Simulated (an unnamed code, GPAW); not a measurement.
# Al chain with two N atoms in line: current against bias, fitted and tested on a withheld row

System: Al chain with two N atoms in line, 14 Al and 2 N in the cell. Cell as run: a = 9.000, b = 9.000, c = 35.983 Å, angles 90.0, 90.0, 90.0°, 16 atoms.

Method: unnamed-code plane waves; relaxation of the junction with the lead ends held; GPAW LCAO, PAW setups; Landauer transmission from Green's functions with principal layers (ASE), zero bias (GPAW 26.7.0). Settings shared by all rows: DZP basis, PBE, grid spacing 0.18 Å, smearing width 0.1 eV, energies (-2, 2, 0.025) eV, broadening 0.0001 eV, 1×1×2 SCF mesh, 12 k-points along the leads, period 9.6 Å, temperature 300 K. The currents use the zero-bias T(E) throughout, which holds only while the bias is small against the distance to the nearest feature.

Current through one cell, from the zero-bias transmission. not self-consistent under bias; the bias window is split evenly.

Computed values, one withheld:

```tsv
bias (V)	current (μA)
0.1	8.7
0.2	17.2
0.5	42.4
1	?
1.5	97.1
2	121.9
```

Q: What current should the row at bias = 1 V hold? Fit a suitable law to the other rows.

**Law.** With a transmission fixed at zero bias and a window split evenly, the current is odd in the bias: the first term is the conductance and the next ones follow the change of the transmission across the window. In symbols, I = c1 V + c3 V³ + c5 V⁵, with current in μA.

**Fit.** Least squares on 5 rows gives c1 = 88.097, c3 = -15 and c5 = 2.0534.

```tsv
bias (V)	computed	fit	computed − fit
0.1	8.7	8.79	-0.09
0.2	17.2	17.50	-0.30
0.5	42.4	42.24	0.16
1.5	97.1	97.11	-0.01
2	121.9	121.90	0.00
```

In this fit the linear term is a conductance of 1.14 G₀ (G₀ = 77.48 μS).

**Prediction.** At bias = 1 V the law predicts 75.15 μA. The computed value is 73.3 μA, 1.85 below the prediction (2.5 % of it). The row lies between fitted rows, so this is an interpolation. The miss is 12 times the rms residual of the fit, 0.16.

So the prediction fails: the law follows the fitted rows but not this one.

Cost of the run (GPAW, transmission, PBE, LCAO, Al7N, 16 atoms, k-mesh 1×1×2, basis dzp, transverse mesh 1×1): 3.2 min of wall time on 1 thread of Intel Xeon Platinum 8375C at 2.90GHz (Ice Lake), shared host.

[Logs are printed without paths, hosts, clocks, repeated set-up lines and the standing remarks that a program may print on its own settings, such as how far it seeks lower states.]

[Hosts, paths, dates, database ids (printed as entryN), source tags and the programs' standing remarks are cut or masked in the printed files.]
